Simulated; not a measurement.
Records of electronic-structure calculations.

### (BaO)1(NaCl)2 [001] superlattice, started as rocksalt type: phonons and vibrational spectra

It takes space group I4/mmm (No. 139, tetragonal). Conventional cell: a = 3.848 Å, b = 3.848 Å, c = 17.301 Å, α = 90.00°, β = 90.00°, γ = 90.00°. Nearest to Ba lie 4 O at 2.72 Å and 2 Cl at 3.05 Å. Cl has 5 Na at 2.75 to 2.95 Å and 1 Ba at 3.05 Å nearest. Nearest to Na lie 1 O at 2.65 Å and 5 Cl at 2.75 to 2.95 Å. Nearest to O lie 2 Na at 2.65 Å and 4 Ba at 2.72 Å. Farther neighbours and most contacts between anions are not listed.

* method: DFT PBEsol, scalar-relativistic, plane waves, PAW
* program: unnamed code
* settings of one run: cutoff 420 eV, 8×8×8 k-mesh, fixed occupations
* cost: 4 runs, 12 min in all on 8 threads of Arm Neoverse V1, shared host (the runs of this entry)
* notes: The structure was built from a prototype and need not be the compound’s stable phase. The program’s warnings: symmetry narrowed by fft grid. Spin-orbit coupling is left out, which can matter for the heavy elements here. The starting cell was built on a prototype and not taken from a measurement, so the phase need not exist. With the macroscopic field of the longitudinal modes the top of the zone-centre spectrum lies at 339 cm⁻¹, against 214 cm⁻¹ without it. These are harmonic frequencies at zero temperature: anharmonic shifts, linewidths and thermal expansion are left out.
* space group after relaxation (within 0.01 Å): I4/mmm
* volume per atom: 21.3 Å³
* gap on the k-mesh: 2.57 eV
* highest optical mode at the zone centre (no LO-TO term): 214 cm⁻¹
* top of the zone-centre spectrum with the field: 339 cm⁻¹
* lowest optical zone-centre mode: 38.9 cm⁻¹
* mean high-frequency dielectric constant: 3.19
* mean static dielectric constant: 41.0
* largest Born charge (third of the trace): 2.56 e
* imaginary modes at Γ (the only wavevector solved): none

The structure is stable against zone-centre distortions, since no mode there is imaginary; other wavevectors were not solved, so zone-boundary instabilities are untested. Without the field, the optical modes at Γ span 39 to 214 cm⁻¹.

[Hosts, paths, dates, database ids (printed as entryN), source tags and the programs' standing remarks are cut or masked in the printed files.]
